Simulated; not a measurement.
# A breaking trace: CO along the axis, between Pt (111) faces with pyramids, part 2 of 6

Wanted: the geometry, energy and conductance at each step of a pull.

DFT PBE, plane waves, PAW; relaxation of a junction, electrodes held but for their tips (the session's first sound run).

So far. Step 2 (Relaxation of the scattering region, displacement 0 Å): The largest force component on a free atom ends at 0.017 eV/Å, under the limit of 0.05. The apex atoms end 5.62 Å apart, and their nearest bridge atoms lie at 1.83 Å (Pt–C) and 2.62 Å (Pt–O).

### 3. The open system, displacement 0 Å

This step: DFT PBE, plane waves, PAW; transmission of a junction between electrodes.

The cell is now read as a scatterer between two semi-infinite leads, named by two sites one period apart. The scattering states in its self-consistent potential are matched to the leads' states at each energy. A mesh across the current samples the surface zone of the faces.

File input.yaml:

```yaml
crystal:
  lattice:
    - [8.4216417639, 0.0, 0.0]
    - [4.210820882, 7.2933557091, 0.0]
    - [0.0, 0.0, 25.4936338385]
  atoms:
    - { symbol: Pt, position: [0.722222222, 0.722222222, 0.0] }
    - { symbol: Pt, position: [0.722222222, 0.055555556, 0.0] }
    - { symbol: Pt, position: [0.722222222, 0.388888889, 0.0] }
    - { symbol: Pt, position: [0.055555556, 0.722222222, 0.0] }
    - { symbol: Pt, position: [0.0555555557, 0.0555555557, 0.0] }
    - { symbol: Pt, position: [0.0555555557, 0.3888888887, 0.0] }
    - { symbol: Pt, position: [0.388888889, 0.722222222, 0.0] }
    - { symbol: Pt, position: [0.3888888887, 0.0555555557, 0.0] }
    - { symbol: Pt, position: [0.388888889, 0.388888889, 0.0] }
    - { symbol: Pt, position: [0.8333333333, 0.8333333333, 0.089907958] }
    - { symbol: Pt, position: [0.833333333, 0.166666667, 0.089907958] }
    - { symbol: Pt, position: [0.833333333, 0.5, 0.089907958] }
    - { symbol: Pt, position: [0.166666667, 0.833333333, 0.089907958] }
    - { symbol: Pt, position: [0.1666666667, 0.1666666667, 0.089907958] }
    - { symbol: Pt, position: [0.166666667, 0.5, 0.089907958] }
    - { symbol: Pt, position: [0.5, 0.833333333, 0.089907958] }
    - { symbol: Pt, position: [0.5, 0.166666667, 0.089907958] }
    - { symbol: Pt, position: [0.5, 0.5, 0.089907958] }
    - { symbol: Pt, position: [0.9444444443, 0.9444444443, 0.179815917] }
    - { symbol: Pt, position: [0.944444444, 0.277777778, 0.179815917] }
    - { symbol: Pt, position: [0.9444444443, 0.6111111113, 0.179815917] }
    - { symbol: Pt, position: [0.277777778, 0.944444444, 0.179815917] }
    - { symbol: Pt, position: [0.277777778, 0.277777778, 0.179815917] }
    - { symbol: Pt, position: [0.277777778, 0.611111111, 0.179815917] }
    - { symbol: Pt, position: [0.6111111113, 0.9444444443, 0.179815917] }
    - { symbol: Pt, position: [0.611111111, 0.277777778, 0.179815917] }
    - { symbol: Pt, position: [0.611111111, 0.611111111, 0.179815917] }
    - { symbol: Pt, position: [0.3913127143, 0.3913127143, 0.2633437012] }
    - { symbol: Pt, position: [0.7173745714, 0.3913127143, 0.2633437012] }
    - { symbol: Pt, position: [0.3913127143, 0.7173745714, 0.2633437012] }
    - { symbol: Pt, position: [0.5, 0.5, 0.3471706049] }
    - { symbol: C, position: [0.5, 0.5, 0.4191472943] }
    - { symbol: O, position: [0.5, 0.5, 0.4650695852] }
    - { symbol: Pt, position: [0.5, 0.5, 0.5677973908] }
    - { symbol: Pt, position: [0.6105640883, 0.6105640883, 0.6470305956] }
    - { symbol: Pt, position: [0.2788718234, 0.6105640883, 0.6470305956] }
    - { symbol: Pt, position: [0.6105640883, 0.2788718234, 0.6470305956] }
    - { symbol: Pt, position: [0.388888889, 0.388888889, 0.730276125] }
    - { symbol: Pt, position: [0.388888889, 0.722222222, 0.730276125] }
    - { symbol: Pt, position: [0.3888888887, 0.0555555557, 0.730276125] }
    - { symbol: Pt, position: [0.722222222, 0.388888889, 0.730276125] }
    - { symbol: Pt, position: [0.722222222, 0.722222222, 0.730276125] }
    - { symbol: Pt, position: [0.722222222, 0.055555556, 0.730276125] }
    - { symbol: Pt, position: [0.0555555557, 0.3888888887, 0.730276125] }
    - { symbol: Pt, position: [0.055555556, 0.722222222, 0.730276125] }
    - { symbol: Pt, position: [0.0555555557, 0.0555555557, 0.730276125] }
    - { symbol: Pt, position: [0.5, 0.5, 0.820184083] }
    - { symbol: Pt, position: [0.5, 0.833333333, 0.820184083] }
    - { symbol: Pt, position: [0.5, 0.166666667, 0.820184083] }
    - { symbol: Pt, position: [0.833333333, 0.5, 0.820184083] }
    - { symbol: Pt, position: [0.8333333333, 0.8333333333, 0.820184083] }
    - { symbol: Pt, position: [0.833333333, 0.166666667, 0.820184083] }
    - { symbol: Pt, position: [0.166666667, 0.5, 0.820184083] }
    - { symbol: Pt, position: [0.166666667, 0.833333333, 0.820184083] }
    - { symbol: Pt, position: [0.1666666667, 0.1666666667, 0.820184083] }
    - { symbol: Pt, position: [0.611111111, 0.611111111, 0.910092042] }
    - { symbol: Pt, position: [0.6111111113, 0.9444444443, 0.910092042] }
    - { symbol: Pt, position: [0.611111111, 0.277777778, 0.910092042] }
    - { symbol: Pt, position: [0.9444444443, 0.6111111113, 0.910092042] }
    - { symbol: Pt, position: [0.9444444443, 0.9444444443, 0.910092042] }
    - { symbol: Pt, position: [0.944444444, 0.277777778, 0.910092042] }
    - { symbol: Pt, position: [0.277777778, 0.611111111, 0.910092042] }
    - { symbol: Pt, position: [0.277777778, 0.944444444, 0.910092042] }
    - { symbol: Pt, position: [0.277777778, 0.277777778, 0.910092042] }
kpoints:
  mp_grid: { grid: [4, 4, 1] }
scf:
  occupations: { method: fermi_dirac, width: 0.1 }
hamiltonian:
  xc: pbe
output:
  transmission:
    leads: [[55, 0]]
    e_range: [-0.42, 0.42]
    de: 0.035
    kmesh: [4, 4]
  write_potential: true
  write_density: true
  volumetric_format: npy
```

Command:

```sh
dft run input.yaml --threads 16 --pin off --max-ram 61440MiB --backend cuda --events-out ev --progress --plain --runs-dir out --max-vram 78GiB
```

Numbers of over 12 decimals in the logs are rounded to 6 here.

Log:

```text
[...]
Crystal: 64 atoms, lattice volume = 1565.871 Å³
Basis set: ecut = 420 eV, 30571 PW (Γ)
Bands: 676, of which v1, the nominal top of the filled ones, is band 563 counted from 1 (562 counted from 0)
Symmetry: 6 space group operations
[...]
k-points: 4 of 16 (time reversal used)
[...]
SCF iter   1: F=—  HF=-777228.994048 eV  |F-HF|=—  |Δ(HF+E_count)|=         —  Δρ=1.77e-2  dr2=9.43e1  ethr=1.77e-3  ⟨swp⟩=6.5  Hψ=9507  notcnv=0  defer=192
[...]
SCF iter   6: F=—  HF=-777228.385100 eV  |F-HF|=—  |Δ(HF+E_count)|=   9.27e-3  Δρ=1.72e-4  dr2=1.57e-3  ethr=9.40e-7  ⟨swp⟩=2.0  Hψ=3509  notcnv=0  defer=242
[...]
SCF iter  11: F=—  HF=-777228.376338 eV  |F-HF|=—  |Δ(HF+E_count)|=   7.39e-8  Δρ=4.02e-6  dr2=5.13e-7  ethr=2.65e-10  ⟨swp⟩=2.0  Hψ=3736  notcnv=0  defer=242
[...]
SCF iter  13: F=-777228.376338 eV  HF=-777228.376338 eV  |F-HF|=3.67e-8  |Δ(HF+E_count)|=   2.89e-8  Δρ=1.03e-6  dr2=4.15e-8  ethr=8.88e-12  ⟨swp⟩=2.8  Hψ=4535  notcnv=0
SCF 1 converged in 13 iterations: F = -777228.376338 eV  dr2 = 4.15e-8
[...]
transmission: 22 of 172 steps passed
transmission: 35 of 172 steps passed
[...]
transmission: 172 of 172 steps passed
[...]
SCF converged after 13 iterations
[...]
--- Transmission ---
  basis      : 547 plane waves across, 43 finite elements along
  points     : 4, standing for a mesh of 4 x 4
  on the GPU : 4 of these points
  filling    : by the input's occupations and mesh, since the crystals that have channels conduct as metals do. If one of these is a semiconductor, that mesh has misplaced its level
  energies   : 25 from -0.420000 to 0.420000 eV about the Fermi level, 0.035000 eV apart; the leads are filled to 0.000000 eV, and channels, transmission and decay are at 0.000000 eV
  crystal 0  : Pt9, at the sites [55, 0], period 2.2921 Å, over 13.75 Å; its Hamiltonian steps by up to 61.7 meV: too much for a lead, lay more layers or, if its atoms are ordered, name the step of that order
    offset         : up to 0.0000 Å between an atom of the period and one for which it stands
    filled         : 25.5 meV over the level at which it is neutral
    channels       : 1.606250e1 a spin
    conductance    : 1.8636e15 S/m² at 300 K; may be off by some 0.4 % by where its bands' edges are placed, 14.9 % from the k-mesh, 5.0 % from the distance to neutral
  junction   : crystal 0 to crystal 0, -0.45 to 22.75 Å
    transmission   : 1.187157e-1 a spin
    conductance    : 1.6742e13 S/m² at 300 K (1.5634e13 on every other point, 1.6696e13 on every other energy)
    error estimate : 0.3 % from the energy spacing and 247.1 % from band edges of the leads and from resonances (wavevectors taken as independent; lower de), 9.8 % from the k-mesh, 107.6 % from the steps of its leads' Hamiltonians or their offsets (lay more layers), 21.5 % from the distance to neutral
    resistance     : 5.9198e-2 Ω µm² beyond half of each lead's own
```

Elapsed: 1.7 min, on 1 × NVIDIA GB200 with 16 threads of Arm Neoverse V2, shared host; peak memory 6.4 GiB; 16 min of CPU time.

The column dr2 measures how far the density is from self-consistency, as an energy; F and HF (Harris–Foulkes) agree once it is small.

Numbers from this step:

- energy at zero smearing: -777226.5444 eV
- transmission at the energy nearest the Fermi level, one spin: 0.1187
- step of the lead's Hamiltonian: 61.7 meV
- conductance of the junction: 0.1327 G₀
- conductance of the bulk lead, a 3×3 cell, mean over the mesh: 14.77 G₀
- channels of the bulk lead, one spin, mean over the mesh: 16.06

Transmission, one spin against energy, zero at the Fermi level:

| energy (eV) | transmission, one spin |
| --- | --- |
| -0.420 | 0.205 |
| -0.385 | 0.206 |
| -0.350 | 0.287 |
| -0.315 | 0.295 |
| -0.280 | 0.282 |
| -0.245 | 0.295 |
| -0.210 | 0.262 |
| -0.175 | 0.238 |
| -0.140 | 0.231 |
| -0.105 | 0.213 |
| -0.070 | 0.235 |
| -0.035 | 0.178 |
| 0.000 | 0.119 |
| 0.035 | 0.0895 |
| 0.070 | 0.0721 |
| 0.105 | 0.0687 |
| 0.140 | 0.0704 |
| 0.175 | 0.0727 |
| 0.210 | 0.0757 |
| 0.245 | 0.0709 |
| 0.280 | 0.0706 |
| 0.315 | 0.0679 |
| 0.350 | 0.0645 |
| 0.385 | 0.0629 |
| 0.420 | 0.0615 |

The open channels of the lead, one spin by energy, zero at the Fermi level:

energy (eV), open channels of the lead, one spin and a bar from the least value:
```
   -0.420       15.8 #######################
   -0.385       15.8 #######################
   -0.350       17.0 ###########################
   -0.315       17.0 ###########################
   -0.280       17.4 ############################
   -0.245       17.0 ###########################
   -0.210       17.0 ###########################
   -0.175       18.1 ##############################
   -0.140       17.0 ###########################
   -0.105       16.2 #########################
   -0.070       16.6 ##########################
   -0.035       15.9 ########################
    0.000       16.1 ########################
    0.035       12.9 ###############
    0.070       12.2 #############
    0.105       11.8 ############
    0.140       10.7 #########
    0.175       11.1 ##########
    0.210       11.4 ###########
    0.245        8.1 #
    0.280        8.1 #
    0.315        7.7 
    0.350        8.4 ##
    0.385        9.2 ####
    0.420        9.2 ####
```

The planar mean of the electrostatic potential energy, less the Fermi level oscillates, so the rows of the table below give means over windows of 1 Å about each position, cut where the curve ends. Its maxima inside the range that stand out by 2 % of the span (Å: eV): 1.1: -0.0764, 3.4: -0.0268, 5.9: 1.05, 7.9: 3.93, 10.1: 4.75, 12.7: 5.02, 15.3: 3.69, 17.4: 1.41, 19.8: -0.113, 22.0: -0.369, 24.4: -0.0849. Its minima: 2.4: -23.0, 4.5: -23.4, 6.7: -4.00, 8.8: 2.34, 10.8: 3.58, 14.6: 2.23, 16.6: -3.96, 18.7: -23.2, 21.0: -23.5, 23.2: -23.6.

The planar mean of the electrostatic potential energy, less the Fermi level by z; means over each step:

z (Å), planar mean of the electrostatic potential energy, less the Fermi level (eV) and a bar from the least value:
```
        0      -19.7 
        1       -4.1 ###################
        2      -17.1 ###
        3       -8.6 ##############
        4      -11.1 ##########
        5      -14.6 ######
        6       -0.5 ########################
        7       -2.1 ######################
        8        3.4 ############################
        9        2.8 ###########################
       10        4.4 #############################
       11        4.0 #############################
       12        4.3 #############################
       13        4.9 ##############################
       14        3.2 ############################
       15        3.0 ############################
       16       -0.7 #######################
       17       -1.3 #######################
       18      -10.1 ############
       19      -15.3 #####
       20       -5.4 ##################
       21      -19.1 #
       22       -3.9 ###################
       23      -18.1 ##
       24       -7.0 ################
       25      -11.7 ##########
```

By hand: the program gives 1.6742 × 10^13 S/m² over the cell's cross-section of 61.42 Å² = 6.142 × 10^-19 m², so one cell conducts 1.028 × 10^-5 S. Divided by G0 = 2e²/h = 7.748 × 10^-5 S this is 0.133 G0, a resistance of 97.2 kΩ.

The conductance is 0.133 G₀. The lead's Hamiltonian steps by 61.7 meV, which the program calls too much for a lead. The largest term of the program's error estimate is 247 %, from band edges of the leads and from resonances.

### 4. Relaxation of the scattering region, displacement 0.3 Å

This step: DFT PBE, plane waves, PAW; relaxation of a junction, electrodes held but for their tips.

The electrodes are moved to a displacement of 0.3 Å, starting from the last relaxed geometry, with the added length put in thirds behind each tip atom and into one gap between the tips; the free atoms then relax.

The cell differs from the one that the last finished run ended in (c 25.494 → 25.794 Å).

File input.yaml:

```yaml
crystal:
  lattice:
    - [8.4216417639, 0.0, 0.0]
    - [4.210820882, 7.2933557091, 0.0]
    - [0.0, 0.0, 25.7936338385]
  atoms:
    - { symbol: Pt, position: [0.722222222, 0.722222222, 0.0] }
    - { symbol: Pt, position: [0.722222222, 0.055555556, 0.0] }
    - { symbol: Pt, position: [0.722222222, 0.388888889, 0.0] }
    - { symbol: Pt, position: [0.055555556, 0.722222222, 0.0] }
    - { symbol: Pt, position: [0.055555556, 0.055555556, 0.0] }
    - { symbol: Pt, position: [0.055555556, 0.388888889, 0.0] }
    - { symbol: Pt, position: [0.388888889, 0.722222222, 0.0] }
    - { symbol: Pt, position: [0.388888889, 0.055555556, 0.0] }
    - { symbol: Pt, position: [0.388888889, 0.388888889, 0.0] }
    - { symbol: Pt, position: [0.833333333, 0.833333333, 0.088862259] }
    - { symbol: Pt, position: [0.833333333, 0.166666667, 0.088862259] }
    - { symbol: Pt, position: [0.833333333, 0.5, 0.088862259] }
    - { symbol: Pt, position: [0.166666667, 0.833333333, 0.088862259] }
    - { symbol: Pt, position: [0.166666667, 0.166666667, 0.088862259] }
    - { symbol: Pt, position: [0.166666667, 0.5, 0.088862259] }
    - { symbol: Pt, position: [0.5, 0.833333333, 0.088862259] }
    - { symbol: Pt, position: [0.5, 0.166666667, 0.088862259] }
    - { symbol: Pt, position: [0.5, 0.5, 0.088862259] }
    - { symbol: Pt, position: [0.944444444, 0.944444444, 0.177724518] }
    - { symbol: Pt, position: [0.944444444, 0.277777778, 0.177724518] }
    - { symbol: Pt, position: [0.944444444, 0.611111111, 0.177724518] }
    - { symbol: Pt, position: [0.277777778, 0.944444444, 0.177724518] }
    - { symbol: Pt, position: [0.277777778, 0.277777778, 0.177724518] }
    - { symbol: Pt, position: [0.277777778, 0.611111111, 0.177724518] }
    - { symbol: Pt, position: [0.611111111, 0.944444444, 0.177724518] }
    - { symbol: Pt, position: [0.611111111, 0.277777778, 0.177724518] }
    - { symbol: Pt, position: [0.611111111, 0.611111111, 0.177724518] }
    - { symbol: Pt, position: [0.391312714, 0.391312714, 0.260280809] }
    - { symbol: Pt, position: [0.717374571, 0.391312714, 0.260280809] }
    - { symbol: Pt, position: [0.391312714, 0.717374571, 0.260280809] }
    - { symbol: Pt, position: [0.5, 0.5, 0.347009667] }
    - { symbol: C, position: [0.5, 0.5, 0.418149211] }
    - { symbol: O, position: [0.5, 0.5, 0.467414316] }
    - { symbol: Pt, position: [0.5, 0.5, 0.568947317] }
    - { symbol: Pt, position: [0.610564088, 0.610564088, 0.651135904] }
    - { symbol: Pt, position: [0.278871823, 0.610564088, 0.651135904] }
    - { symbol: Pt, position: [0.610564088, 0.278871823, 0.651135904] }
    - { symbol: Pt, position: [0.388888889, 0.388888889, 0.733413223] }
    - { symbol: Pt, position: [0.388888889, 0.722222222, 0.733413223] }
    - { symbol: Pt, position: [0.388888889, 0.055555556, 0.733413223] }
    - { symbol: Pt, position: [0.722222222, 0.388888889, 0.733413223] }
    - { symbol: Pt, position: [0.722222222, 0.722222222, 0.733413223] }
    - { symbol: Pt, position: [0.722222222, 0.055555556, 0.733413223] }
    - { symbol: Pt, position: [0.055555556, 0.388888889, 0.733413223] }
    - { symbol: Pt, position: [0.055555556, 0.722222222, 0.733413223] }
    - { symbol: Pt, position: [0.055555556, 0.055555556, 0.733413223] }
    - { symbol: Pt, position: [0.5, 0.5, 0.822275482] }
    - { symbol: Pt, position: [0.5, 0.833333333, 0.822275482] }
    - { symbol: Pt, position: [0.5, 0.166666667, 0.822275482] }
    - { symbol: Pt, position: [0.833333333, 0.5, 0.822275482] }
    - { symbol: Pt, position: [0.833333333, 0.833333333, 0.822275482] }
    - { symbol: Pt, position: [0.833333333, 0.166666667, 0.822275482] }
    - { symbol: Pt, position: [0.166666667, 0.5, 0.822275482] }
    - { symbol: Pt, position: [0.166666667, 0.833333333, 0.822275482] }
    - { symbol: Pt, position: [0.166666667, 0.166666667, 0.822275482] }
    - { symbol: Pt, position: [0.611111111, 0.611111111, 0.911137741] }
    - { symbol: Pt, position: [0.611111111, 0.944444444, 0.911137741] }
    - { symbol: Pt, position: [0.611111111, 0.277777778, 0.911137741] }
    - { symbol: Pt, position: [0.944444444, 0.611111111, 0.911137741] }
    - { symbol: Pt, position: [0.944444444, 0.944444444, 0.911137741] }
    - { symbol: Pt, position: [0.944444444, 0.277777778, 0.911137741] }
    - { symbol: Pt, position: [0.277777778, 0.611111111, 0.911137741] }
    - { symbol: Pt, position: [0.277777778, 0.944444444, 0.911137741] }
    - { symbol: Pt, position: [0.277777778, 0.277777778, 0.911137741] }
kpoints:
  mp_grid: { grid: [2, 2, 1] }
scf:
  occupations: { method: fermi_dirac, width: 0.1 }
hamiltonian:
  xc: pbe
relax:
  constraints:
    - { sites: [0, 1, 2, 3, 4, 5, 6, 7, 8, 9, 10, 11, 12, 13, 14, 15, 16, 17, 18, 19, 20, 21, 22, 23, 24, 25, 26, 37, 38, 39, 40, 41, 42, 43, 44, 45, 46, 47, 48, 49, 50, 51, 52, 53, 54, 55, 56, 57, 58, 59, 60, 61, 62, 63] }
  f_tol: 0.05
  max_steps: 45
```

Log:

```text
[...]
Crystal: 64 atoms, lattice volume = 1584.297 Å³
Basis set: ecut = 420 eV, 30897 PW (Γ), exchange–correlation on 120×120×360 points (8 copies of the dense FFT grid, shifted against one another)
Bands: 676, of which v1, the nominal top of the filled ones, is band 563 counted from 1 (562 counted from 0)
Symmetry: 6 space group operations
[...]
k-points: 2 of 4
[...]
- { symbol: Pt, position: [0.388889, 0.055556, 0.0] }
    - { symbol: Pt, position: [0.388889, 0.388888889, 0.0] }
    - { symbol: Pt, position: [0.833333, 0.833333, 0.088862] }
[...]
- { symbol: C, position: [0.5, 0.500000, 0.413793] }
    - { symbol: O, position: [0.5, 0.500000, 0.458947] }
[...]
- { symbol: Pt, position: [0.944444, 0.277777778, 0.911138] }
    - { symbol: Pt, position: [0.277777778, 0.611111111, 0.911138] }
    - { symbol: Pt, position: [0.277777778, 0.944444, 0.911138] }
    - { symbol: Pt, position: [0.277778, 0.277778, 0.911138] }
[key lines of the parts left out:]
SCF converged after 7 iterations
```

Elapsed: 6.7 s, on 1 × NVIDIA GB200 with 16 threads; peak memory 1.6 GiB; 17 s of CPU time.

The steps of the relaxation:

| step | energy less that of the first step (eV) | largest force component (eV/Å) |
| --- | --- | --- |
| 1 | 0.0000 | 6.1427 |
| 2 | -0.3762 | 2.9417 |
| 3 | -0.4677 | 1.7354 |
| 4 | -0.4869 | 0.2051 |
| 5 | -0.4872 | 0.0760 |
| 6 | -0.4874 | 0.0014 |

The run keeps the 6 symmetry operations that it works with, so distortions that break them were not tested.

The atoms that moved most (Å):

| atom | dx | dy | dz | length |
| --- | --- | --- | --- | --- |
| O33 | 0.000 | 0.000 | -0.218 | 0.218 |
| Pt34 | 0.000 | 0.000 | 0.123 | 0.123 |
| Pt31 | 0.000 | 0.000 | -0.118 | 0.118 |
| C32 | 0.000 | 0.000 | -0.112 | 0.112 |
| Pt35 | 0.008 | 0.005 | 0.005 | 0.011 |
| Pt37 | 0.000 | -0.010 | 0.005 | 0.011 |
| Pt36 | -0.008 | 0.005 | 0.005 | 0.011 |
| Pt30 | 0.000 | 0.004 | -0.004 | 0.005 |

By hand: the energy changes by +0.0391 eV over 0.30 Å, a mean force of 0.130 eV/Å × 1.602 = 0.21 nN, on the relaxations' thin mesh.

The largest force component on a free atom ends at 0.001 eV/Å, under the limit of 0.05. The apex atoms end 5.96 Å apart, and their nearest bridge atoms lie at 1.84 Å (Pt–C) and 2.96 Å (Pt–O).

[end of part 2 of 6]

[Logs are printed without paths, hosts, clocks, repeated set-up lines and the standing remarks that a program may print on its own settings, such as how far it seeks lower states.]

[Hosts, paths, dates, database ids (printed as entryN), source tags and the programs' standing remarks are cut or masked in the printed files.]
